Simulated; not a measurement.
# Dielectric response of CeO2 (110) films, part 3 of 5

Aim: the electronic and static ε of fluorite CeO2 (110) from films of several thicknesses in a field.

Plane-wave DFT, PBE, built-in PAW (the session's first sound run).

So far, ionisation energy, upper face (eV): step 2 (relaxation, 12 atoms, units 4) 4.98; step 9 (18 atoms, units 6) 4.89.

### Step 10. Atoms held, 18 atoms, units 6, field 0.1 V/Å

input.yaml reads:

```yaml
crystal:
  lattice:
    - [3.82544769, 0.0, 0.0]
    - [0.0, 5.41, 0.0]
    - [0.0, 0.0, 27.5636192155]
  atoms:
    - { symbol: Ce, position: [0.5, 0.5, 0.3293491633] }
    - { symbol: O, position: [0.0, 0.738475314, 0.3242061523] }
    - { symbol: O, position: [0.0, 0.261524686, 0.3242061523] }
    - { symbol: Ce, position: [0.0, 0.0, 0.3901334162] }
    - { symbol: O, position: [0.5, 0.2515546004, 0.3937171247] }
    - { symbol: O, position: [0.5, 0.7484453996, 0.3937171247] }
    - { symbol: Ce, position: [0.5, 0.5, 0.4664845781] }
    - { symbol: O, position: [0.0, 0.7500231752, 0.4644615608] }
    - { symbol: O, position: [0.0, 0.2499768248, 0.4644615608] }
    - { symbol: Ce, position: [0.0, 0.0, 0.5335154233] }
    - { symbol: O, position: [0.5, 0.2500232012, 0.5355384377] }
    - { symbol: O, position: [0.5, 0.7499767988, 0.5355384377] }
    - { symbol: Ce, position: [0.5, 0.5, 0.6098665865] }
    - { symbol: O, position: [0.0, 0.7515545889, 0.6062828759] }
    - { symbol: O, position: [0.0, 0.2484454111, 0.6062828759] }
    - { symbol: Ce, position: [0.0, 0.0, 0.6706508354] }
    - { symbol: O, position: [0.5, 0.2384753294, 0.6757938471] }
    - { symbol: O, position: [0.5, 0.7615246706, 0.6757938471] }
kpoints:
  mp_grid: { grid: [8, 6, 1] }
hamiltonian:
  xc: pbe
scf:
  occupations: { method: fixed }
  convergence: { dr2_threshold: 1.0e-10 }
efield:
  axis: 3
  dipole_correction: true
  ramp_position: 0.97
  ramp_width: 0.06
  amplitude: 0.1
output:
  write_potential: true
  write_density: true
  volumetric_format: npy
```

Run with:

```bash
$ dft run input.yaml --threads 4 --pin off --max-ram 12288MiB --backend cpu --events-out ev --progress --plain --runs-dir out
```

Numbers of over 12 decimals in the logs are rounded to 6 here.

What it wrote:

```text
[...]
Crystal: 18 atoms, lattice volume = 570.448 Å³
Basis set: ecut = 420 eV, 11127 PW (Γ)
Bands: 90, of which v1, the nominal top of the filled ones, is band 72 counted from 1 (71 counted from 0)
Symmetry: 4 space group operations
k-points: 20 of 48
[...]
k-point 0: bands = [... 68 lower, 1.3940, 1.5031, 1.6158, 1.7318, 3.5130, 3.5414, 3.5675, 3.5987, ... 14 higher]
  k-point 1: bands = [... 68 lower, 1.3055, 1.4142, 1.5015, 1.6124, 3.5117, 3.5514, 3.5532, 3.6024, ... 14 higher]
  k-point 2: bands = [... 68 lower, 1.2607, 1.3705, 1.4203, 1.5121, 3.4962, 3.5257, 3.5797, 3.6151, ... 14 higher]
  k-point 19: bands = [... 68 lower, 1.1935, 1.2728, 1.2765, 1.3427, 3.4735, 3.5113, 3.5300, 3.5459, ... 14 higher]
[key lines of the parts left out:]
SCF converged after 30 iterations
Free energy (F): -46292.384551 eV
Fermi energy:    1.999855 eV
Dipole field:    D = 0.037541 V/Å  (p = 0.118347 e·Å, saw-weighted, corrected)
```

Wall time 2.1 min (4 threads of Arm Neoverse V1, shared host); peak memory 1.9 GiB; 8.2 min of CPU time.

The dipole is 0.118 e·Å, and the gap on the mesh 1.474 eV.

### Step 11. Single point, 18 atoms, units 6, field -0.1 V/Å

input.yaml, as its differences from that of step 10:

```diff
@@ -36,3 +36,3 @@
   ramp_width: 0.06
-  amplitude: 0.1
+  amplitude: -0.1
 output:
```

What it wrote:

```text
[...]
Crystal: 18 atoms, lattice volume = 570.448 Å³
Basis set: ecut = 420 eV, 11127 PW (Γ)
Bands: 90, of which v1, the nominal top of the filled ones, is band 72 counted from 1 (71 counted from 0)
Symmetry: 4 space group operations
k-points: 20 of 48
[...]
k-point 0: bands = [... 68 lower, 1.3940, 1.5031, 1.6158, 1.7318, 3.5130, 3.5414, 3.5675, 3.5987, ... 14 higher]
  k-point 1: bands = [... 68 lower, 1.3055, 1.4142, 1.5015, 1.6124, 3.5117, 3.5514, 3.5532, 3.6024, ... 14 higher]
  k-point 2: bands = [... 68 lower, 1.2607, 1.3705, 1.4203, 1.5121, 3.4962, 3.5257, 3.5797, 3.6151, ... 14 higher]
  k-point 19: bands = [... 68 lower, 1.1935, 1.2728, 1.2765, 1.3427, 3.4735, 3.5113, 3.5300, 3.5459, ... 14 higher]
[key lines of the parts left out:]
SCF converged after 30 iterations
Free energy (F): -46292.384551 eV
Fermi energy:    1.999854 eV
Dipole field:    D = -0.037542 V/Å  (p = -0.118350 e·Å, saw-weighted, corrected)
```

It took 2.1 min on 4 threads; peak memory 1.9 GiB; 8.3 min of CPU time.

The dipole is -0.118 e·Å, and the gap on the mesh 1.474 eV.

### Step 12. Response with the atoms held, 18 atoms, units 6

This step: plane-wave DFT, PBE, built-in PAW; response to a field along the normal, atoms held.

Local field over the applied field, running mean. From the potentials at -0.1 and 0.1 V/Å; running mean over 1.913 Å, taken twice. Local field over applied field against z:

z (Å), local field over applied field and a bar from the least value:
```
      4.5      0.998 ##############################
      5.0      0.996 ##############################
      5.5      0.987 ##############################
      6.0      0.967 #############################
      6.5      0.919 ###########################
      7.0      0.828 ########################
      7.5      0.693 ####################
      8.0      0.525 ##############
      8.5      0.361 ########
      9.0      0.232 ####
      9.5      0.153 #
     10.0      0.123 
     10.5      0.121 
     11.0      0.131 
     11.5      0.140 #
     12.0      0.142 #
     12.5      0.137 #
     13.0      0.131 
     13.5      0.126 
     14.0      0.126 
     14.5      0.130 
     15.0      0.137 #
     15.5      0.141 #
     16.0      0.140 #
     16.5      0.132 
     17.0      0.122 
     17.5      0.121 
     18.0      0.147 #
     18.5      0.219 ###
     19.0      0.342 ########
     19.5      0.503 #############
     20.0      0.672 ###################
     20.5      0.813 ########################
     21.0      0.910 ###########################
     21.5      0.962 #############################
     22.0      0.986 ##############################
     22.5      0.995 ##############################
     23.0      0.998 ##############################
```

The induced dipole is that of a conductor 10.35 Å thick.

### Step 13. Relaxation, 27 atoms, units 9

This step: plane-wave DFT, PBE, built-in PAW.

System of this step: CeO2 (110), 9 units. The cell holds 27 atoms: 9 Ce and 18 O. Cell: a = 3.825 Å, b = 5.410 Å, c = 33.302 Å, α = 90.0°, β = 90.0°, γ = 90.0°. It derives from CeO2 (fluorite CeO2). Vacuum lies along c.

The next thickness, treated alike, so that differences show the interior and the faces cancel.

input.yaml reads:

```yaml
crystal:
  lattice:
    - [3.82544769, 0.0, 0.0]
    - [0.0, 5.41, 0.0]
    - [0.0, 0.0, 33.3017907449]
  atoms:
    - { symbol: Ce, position: [0.5, 0.5, 0.270255737] }
    - { symbol: O, position: [0.0, 0.75, 0.270255737] }
    - { symbol: O, position: [0.0, 0.25, 0.270255737] }
    - { symbol: Ce, position: [0.0, 0.0, 0.3276918027] }
    - { symbol: O, position: [0.5, 0.25, 0.3276918027] }
    - { symbol: O, position: [0.5, 0.75, 0.3276918027] }
    - { symbol: Ce, position: [0.5, 0.5, 0.3851278685] }
    - { symbol: O, position: [0.0, 0.75, 0.3851278685] }
    - { symbol: O, position: [0.0, 0.25, 0.3851278685] }
    - { symbol: Ce, position: [0.0, 0.0, 0.4425639342] }
    - { symbol: O, position: [0.5, 0.25, 0.4425639342] }
    - { symbol: O, position: [0.5, 0.75, 0.4425639342] }
    - { symbol: Ce, position: [0.5, 0.5, 0.5] }
    - { symbol: O, position: [0.0, 0.75, 0.5] }
    - { symbol: O, position: [0.0, 0.25, 0.5] }
    - { symbol: Ce, position: [0.0, 0.0, 0.5574360658] }
    - { symbol: O, position: [0.5, 0.25, 0.5574360658] }
    - { symbol: O, position: [0.5, 0.75, 0.5574360658] }
    - { symbol: Ce, position: [0.5, 0.5, 0.6148721315] }
    - { symbol: O, position: [0.0, 0.75, 0.6148721315] }
    - { symbol: O, position: [0.0, 0.25, 0.6148721315] }
    - { symbol: Ce, position: [0.0, 0.0, 0.6723081973] }
    - { symbol: O, position: [0.5, 0.25, 0.6723081973] }
    - { symbol: O, position: [0.5, 0.75, 0.6723081973] }
    - { symbol: Ce, position: [0.5, 0.5, 0.729744263] }
    - { symbol: O, position: [0.0, 0.75, 0.729744263] }
    - { symbol: O, position: [0.0, 0.25, 0.729744263] }
kpoints:
  mp_grid: { grid: [8, 6, 1] }
hamiltonian:
  xc: pbe
scf:
  occupations: { method: fixed }
  convergence: { dr2_threshold: 1.0e-09 }
efield:
  axis: 3
  dipole_correction: true
  ramp_position: 0.97
  ramp_width: 0.06
relax:
  f_tol: 0.003
  max_steps: 100
output:
  eigenvalues: true
  dos: { projected: true, e_range: [-7, 7] }
  write_potential: true
  write_density: true
  volumetric_format: npy
checkpoint:
  write: rel9.run
  compress: false
  write_wavefunctions: false
```

What it wrote:

```text
Ce: projections on atomic orbitals take those of the free atom [Kr 4d10] 4f1 5s2 5p6 5d1 6s2, of charge +0.00 (hamiltonian.pseudopotentials.projection_atoms); the dataset's partial waves leave at most 1.4e-5 of an orbital's norm unspanned inside its sphere
[...]
Crystal: 27 atoms, lattice volume = 689.203 Å³
[...]
- { symbol: Ce, position: [9.17191169260046e-18, 0, 0.678635] }
    - { symbol: O, position: [0.500000, 0.251630, 0.675924] }
    - { symbol: O, position: [0.500000, 0.748370, 0.675924] }
    - { symbol: Ce, position: [0.500000, 0.500000, 0.729292] }
    - { symbol: O, position: [5.314270483848788e-18, 0.738421, 0.733410] }
    - { symbol: O, position: [5.314270483848102e-18, 0.261579, 0.733410] }
[key lines of the parts left out:]
SCF converged after 8 iterations
Free energy (F): -69439.821677 eV
Fermi energy:    3.620553 eV
Dipole field:    D = 0.000000 V/Å  (p = 0.000001 e·Å, saw-weighted, corrected)
Work function:   Φ+ = 4.8645 eV   Φ− = 4.8645 eV
```

Wall time 17 min (4 threads); peak memory 2.8 GiB.

Relaxation path:

```tsv
step	energy less that of the first step (eV)	largest force component (eV/Å)
1	0.0000	2.0073
2	0.1271	2.3053
3	-0.5302	0.5674
4	-0.5887	0.1174
5	-0.5965	0.0360
6	-0.5969	0.0031
7	-0.5969	0.0002
```

Relaxation step 2 was tried and not accepted.

The run keeps the 4 symmetry operations that it works with, so distortions that break them were not tested.

The atoms that moved most (Å):

```tsv
atom	dx	dy	dz	length
Ce22	0.000	0.000	0.211	0.211
Ce4	0.000	0.000	-0.211	0.211
O2	0.000	-0.063	-0.122	0.137
O3	0.000	0.063	-0.122	0.137
O27	0.000	0.063	0.122	0.137
O26	0.000	-0.063	0.122	0.137
O6	0.000	-0.009	-0.120	0.121
O5	0.000	0.009	-0.120	0.121
```

Final coordinates:

```cif
data_structure
_symmetry_space_group_name_H-M 'P 1'
_symmetry_Int_Tables_number 1
_cell_length_a 3.8254
_cell_length_b 5.4100
_cell_length_c 33.3018
_cell_angle_alpha 90.000
_cell_angle_beta 90.000
_cell_angle_gamma 90.000
_cell_volume 689.20
loop_
_atom_site_label
_atom_site_type_symbol
_atom_site_fract_x
_atom_site_fract_y
_atom_site_fract_z
_atom_site_occupancy
Ce1 Ce 0.50000 0.50000 0.27071 1
O2 O 0.00000 0.73842 0.26659 1
O3 O 0.00000 0.26158 0.26659 1
Ce4 Ce 0.00000 0.00000 0.32137 1
O5 O 0.50000 0.25163 0.32408 1
O6 O 0.50000 0.74837 0.32408 1
Ce7 Ce 0.50000 0.50000 0.38381 1
O8 O 0.00000 0.74992 0.38272 1
O9 O 0.00000 0.25008 0.38272 1
Ce10 Ce 0.00000 0.00000 0.44100 1
O11 O 0.50000 0.25057 0.44143 1
O12 O 0.50000 0.74943 0.44143 1
Ce13 Ce 0.50000 0.50000 0.50000 1
O14 O 0.00000 0.75035 0.50000 1
O15 O 0.00000 0.24965 0.50000 1
Ce16 Ce 0.00000 0.00000 0.55900 1
O17 O 0.50000 0.25057 0.55857 1
O18 O 0.50000 0.74943 0.55857 1
Ce19 Ce 0.50000 0.50000 0.61619 1
O20 O 0.00000 0.74992 0.61728 1
O21 O 0.00000 0.25008 0.61728 1
Ce22 Ce 0.00000 0.00000 0.67863 1
O23 O 0.50000 0.25163 0.67592 1
O24 O 0.50000 0.74837 0.67592 1
Ce25 Ce 0.50000 0.50000 0.72929 1
O26 O 0.00000 0.73842 0.73341 1
O27 O 0.00000 0.26158 0.73341 1
```

Running mean over 1.913 Å of the planar mean; the ramp of the sawtooth is left out. Table of electron's electrostatic potential energy less the highest filled level by z:

z (Å), electron's electrostatic potential energy less the highest filled level (eV) and a bar from the least value:
```
        4       4.86 ##############################
        5       4.86 ##############################
        6       4.85 ##############################
        7       4.56 #############################
        8      -0.10 #################
        9      -5.36 ####
       10      -6.73 
       11      -5.52 ###
       12      -4.78 #####
       13      -5.53 ###
       14      -5.60 ###
       15      -5.52 ###
       16      -5.33 ####
       17      -5.44 ###
       18      -5.38 ###
       19      -5.65 ###
       20      -5.56 ###
       21      -5.03 ####
       22      -5.09 ####
       23      -6.53 #
       24      -6.07 ##
       25      -2.35 ###########
       26       4.04 ############################
       27       4.83 ##############################
       28       4.86 ##############################
       29       4.86 ##############################
       30       4.86 ##############################
```

The relaxation took 7 steps and lowered the energy by 0.60 eV; the largest force on the free atoms ends at 1.9e-4 eV/Å.

The gap is 1.54 eV, with the valence edge 4.86 eV and the conduction edge 3.33 eV under the upper vacuum level.

### Step 14. Single point, 27 atoms, units 9, field 0.1 V/Å

input.yaml reads:

```yaml
crystal:
  lattice:
    - [3.82544769, 0.0, 0.0]
    - [0.0, 5.41, 0.0]
    - [0.0, 0.0, 33.3017907449]
  atoms:
    - { symbol: Ce, position: [0.5, 0.5, 0.2707078559] }
    - { symbol: O, position: [0.0, 0.738420879, 0.2665900371] }
    - { symbol: O, position: [0.0, 0.261579121, 0.2665900371] }
    - { symbol: Ce, position: [0.0, 0.0, 0.3213651727] }
    - { symbol: O, position: [0.5, 0.2516302674, 0.324075832] }
    - { symbol: O, position: [0.5, 0.7483697326, 0.324075832] }
    - { symbol: Ce, position: [0.5, 0.5, 0.3838137921] }
    - { symbol: O, position: [0.0, 0.7499217029, 0.3827154567] }
    - { symbol: O, position: [0.0, 0.2500782971, 0.3827154567] }
    - { symbol: Ce, position: [0.0, 0.0, 0.4410014684] }
    - { symbol: O, position: [0.5, 0.2505661993, 0.4414253672] }
    - { symbol: O, position: [0.5, 0.7494338007, 0.4414253672] }
    - { symbol: Ce, position: [0.5, 0.5, 0.5000000013] }
    - { symbol: O, position: [0.0, 0.7503495143, 0.5000000013] }
    - { symbol: O, position: [0.0, 0.2496504857, 0.5000000013] }
    - { symbol: Ce, position: [0.0, 0.0, 0.558998535] }
    - { symbol: O, position: [0.5, 0.2505661974, 0.5585746341] }
    - { symbol: O, position: [0.5, 0.7494338026, 0.5585746341] }
    - { symbol: Ce, position: [0.5, 0.5, 0.6161862081] }
    - { symbol: O, position: [0.0, 0.7499216976, 0.6172845435] }
    - { symbol: O, position: [0.0, 0.2500783024, 0.6172845435] }
    - { symbol: Ce, position: [0.0, 0.0, 0.6786348363] }
    - { symbol: O, position: [0.5, 0.2516302497, 0.6759241621] }
    - { symbol: O, position: [0.5, 0.7483697503, 0.6759241621] }
    - { symbol: Ce, position: [0.5, 0.5, 0.7292921374] }
    - { symbol: O, position: [0.0, 0.7384209254, 0.7334099624] }
    - { symbol: O, position: [0.0, 0.2615790746, 0.7334099624] }
kpoints:
  mp_grid: { grid: [8, 6, 1] }
hamiltonian:
  xc: pbe
scf:
  occupations: { method: fixed }
  convergence: { dr2_threshold: 1.0e-10 }
efield:
  axis: 3
  dipole_correction: true
  ramp_position: 0.97
  ramp_width: 0.06
  amplitude: 0.1
output:
  write_potential: true
  write_density: true
  volumetric_format: npy
```

What it wrote:

```text
[...]
Crystal: 27 atoms, lattice volume = 689.203 Å³
Basis set: ecut = 420 eV, 13433 PW (Γ)
Bands: 135, of which v1, the nominal top of the filled ones, is band 108 counted from 1 (107 counted from 0)
Symmetry: 4 space group operations
k-points: 20 of 48
[...]
k-point 0: bands = [... 104 lower, 3.1589, 3.2270, 3.2730, 3.4513, 5.1438, 5.1730, 5.2005, 5.2320, ... 23 higher]
  k-point 1: bands = [... 104 lower, 3.0222, 3.1304, 3.1624, 3.3316, 5.1428, 5.1827, 5.1834, 5.2353, ... 23 higher]
  k-point 2: bands = [... 104 lower, 2.9746, 3.0682, 3.0891, 3.2329, 5.1260, 5.1597, 5.2109, 5.2375, ... 23 higher]
  k-point 19: bands = [... 104 lower, 2.9057, 2.9130, 3.0213, 3.0844, 5.1003, 5.1501, 5.1601, 5.1635, ... 23 higher]
[key lines of the parts left out:]
SCF converged after 30 iterations
Free energy (F): -69439.830855 eV
Fermi energy:    3.716243 eV
Dipole field:    D = 0.046404 V/Å  (p = 0.176744 e·Å, saw-weighted, corrected)
```

It took 4.6 min on 4 threads; peak memory 3.2 GiB; 18 min of CPU time.

The dipole is 0.177 e·Å, and the gap on the mesh 1.384 eV.

### Step 15. Atoms held, 27 atoms, units 9, field -0.1 V/Å

input.yaml, as its differences from that of step 14:

```diff
@@ -45,3 +45,3 @@
   ramp_width: 0.06
-  amplitude: 0.1
+  amplitude: -0.1
 output:
```

What it wrote:

```text
[...]
Crystal: 27 atoms, lattice volume = 689.203 Å³
Basis set: ecut = 420 eV, 13433 PW (Γ)
Bands: 135, of which v1, the nominal top of the filled ones, is band 108 counted from 1 (107 counted from 0)
Symmetry: 4 space group operations
k-points: 20 of 48
[...]
k-point 0: bands = [... 104 lower, 3.1589, 3.2270, 3.2730, 3.4513, 5.1438, 5.1730, 5.2005, 5.2320, ... 23 higher]
  k-point 1: bands = [... 104 lower, 3.0222, 3.1304, 3.1624, 3.3316, 5.1428, 5.1827, 5.1834, 5.2353, ... 23 higher]
  k-point 2: bands = [... 104 lower, 2.9746, 3.0682, 3.0891, 3.2329, 5.1260, 5.1597, 5.2109, 5.2375, ... 23 higher]
  k-point 19: bands = [... 104 lower, 2.9057, 2.9130, 3.0213, 3.0844, 5.1003, 5.1501, 5.1601, 5.1635, ... 23 higher]
[key lines of the parts left out:]
SCF converged after 30 iterations
Free energy (F): -69439.830855 eV
Fermi energy:    3.716248 eV
Dipole field:    D = -0.046405 V/Å  (p = -0.176747 e·Å, saw-weighted, corrected)
```

It took 4.6 min on 4 threads; peak memory 3.2 GiB.

The dipole is -0.177 e·Å, and the gap on the mesh 1.384 eV.

### Step 16. Response with the atoms held, 27 atoms, units 9

This step: plane-wave DFT, PBE, built-in PAW; response to a field along the normal, atoms held.

Local field over the applied field, running mean. From the potentials at -0.1 and 0.1 V/Å; running mean over 1.913 Å, taken twice. Table of local field over applied field by z:

```tsv
z (Å)	local field over applied field
4.0	0.999
4.5	0.998
5.0	0.995
5.5	0.986
6.0	0.962
6.5	0.910
7.0	0.814
7.5	0.673
8.0	0.504
8.5	0.343
9.0	0.219
9.5	0.147
10.0	0.121
10.5	0.122
11.0	0.131
11.5	0.138
12.0	0.139
12.5	0.136
13.0	0.131
13.5	0.128
14.0	0.128
14.5	0.129
15.0	0.130
15.5	0.131
16.0	0.131
16.5	0.130
17.0	0.130
17.5	0.131
18.0	0.131
18.5	0.130
19.0	0.128
19.5	0.128
20.0	0.129
20.5	0.133
21.0	0.137
21.5	0.140
22.0	0.136
22.5	0.127
23.0	0.120
23.5	0.127
24.0	0.169
24.5	0.263
25.0	0.403
25.5	0.572
26.0	0.734
26.5	0.858
27.0	0.935
27.5	0.974
28.0	0.990
28.5	0.997
29.0	0.999
```

The induced dipole is that of a conductor 15.45 Å thick.

### Step 17. Relaxing in the field, 27 atoms, units 9, field 0.05 V/Å

This step: plane-wave DFT, PBE, built-in PAW.

The same pair of relaxations in the field for this thickness.

input.yaml, as its differences from that of step 15:

```diff
@@ -45,3 +45,6 @@
   ramp_width: 0.06
-  amplitude: -0.1
+  amplitude: 0.05
+relax:
+  f_tol: 0.0006
+  max_steps: 70
 output:
```

What it wrote:

```text
[...]
Crystal: 27 atoms, lattice volume = 689.203 Å³
Basis set: ecut = 420 eV, 13433 PW (Γ), exchange–correlation on 54×80×450 points (8 copies of the dense FFT grid, shifted against one another)
Bands: 135, of which v1, the nominal top of the filled ones, is band 108 counted from 1 (107 counted from 0)
Symmetry: 4 space group operations
k-points: 20 of 48
[...]
- { symbol: Ce, position: [0, 0, 0.559029] }
[...]
- { symbol: Ce, position: [0.500000, 0.500000, 0.616220] }
[...]
- { symbol: Ce, position: [0, 0, 0.678660] }
    - { symbol: O, position: [0.500000, 0.251663, 0.675919] }
    - { symbol: O, position: [0.500000, 0.748337, 0.675919] }
    - { symbol: Ce, position: [0.500000, 0.500000, 0.729333] }
    - { symbol: O, position: [0, 0.738393, 0.733376] }
    - { symbol: O, position: [0, 0.261607, 0.733376] }
[key lines of the parts left out:]
SCF converged after 11 iterations
Free energy (F): -69439.824166 eV
Fermi energy:    3.630657 eV
Dipole field:    D = 0.026136 V/Å  (p = 0.099547 e·Å, saw-weighted, corrected)
```

Wall time 9.4 min (4 threads); peak memory 2.6 GiB; 37 min of CPU time.

No atom moved by 0.005 Å in the relaxation.

The relaxation took 5 steps and lowered the energy by 2.8e-4 eV; the largest force on the free atoms ends at 2.3e-4 eV/Å.

The dipole is 0.0995 e·Å, and the gap on the mesh 1.525 eV.

(Continued in part 4 of 5.)

[Logs are printed without paths, hosts, clocks, repeated set-up lines and the standing remarks that a program may print on its own settings, such as how far it seeks lower states.]

[Hosts, paths, dates, database ids (printed as entryN), source tags and the programs' standing remarks are cut or masked in the printed files.]

[Maps of the electrostatic potential energy from the program leave out the sawtooth potential of an applied field or a dipole correction, so their vacuum need not be flat; planar profiles and work functions include it.]
